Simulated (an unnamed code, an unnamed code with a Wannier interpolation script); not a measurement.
Rows from a G0W0 calculation on ZrS2 (1T monolayer) (unnamed code; G0W0 on LDA, plane waves, PAW; 12×12×1 mesh, 530 empty bands, screening to 80 eV), in eV. Spin-orbit coupling is left out.

```csv
row,k,band,start,Σx,Σc at the solution,Vxc
A,"(0.000, -0.500, 0.000)",v2,-7.745,-17.687,2.318,-14.889
B,Γ,c1,-4.941,-10.601,-4.672,-16.273
C,"(0.000, -0.500, 0.000)",c2,-3.069,-11.195,-6.029,-18.301
D,"(0.000, -0.500, 0.000)",v1,-7.466,-18.201,2.060,-15.693
E,"(0.000, -0.500, 0.000)",c1,-5.521,-10.298,-3.903,-15.062
F,Γ,v1,-6.508,-18.032,1.513,-16.152
```

**Question.** Work out each quasiparticle level and how far it moved.

The quasiparticle equation reads E = start + Σx + Σc(E) − Vxc.

```csv
row,E (eV),shift (eV)
A,-8.225,−0.480
B,-3.941,+1.000
C,-1.993,+1.076
D,-7.914,−0.448
E,-4.660,+0.861
F,-6.876,−0.368
```

Limits: not at the basis limit; no spin-orbit coupling.

Run time: 16 min on 12 threads of Intel Xeon 6975P-C (Granite Rapids), shared host (unnamed code, G0W0, LDA, ZrS2, 3 atoms, k-mesh 12×12×1, cutoff 420 eV, 530 empty bands, screening cutoff 80 eV, contour deformation).

[Paths, hosts, dates, memory and timing lines, banners, echoed tables and standing remarks are left out of the program output.]

[Logs are printed without paths, hosts, clocks, repeated set-up lines and the standing remarks that a program may print on its own settings, such as how far it seeks lower states.]

[Runs of the session that timed out or met a known fault of the program may be left out.]

[Hosts, paths, dates, database ids (printed as entryN), source tags and the programs' standing remarks are cut or masked in the printed files.]
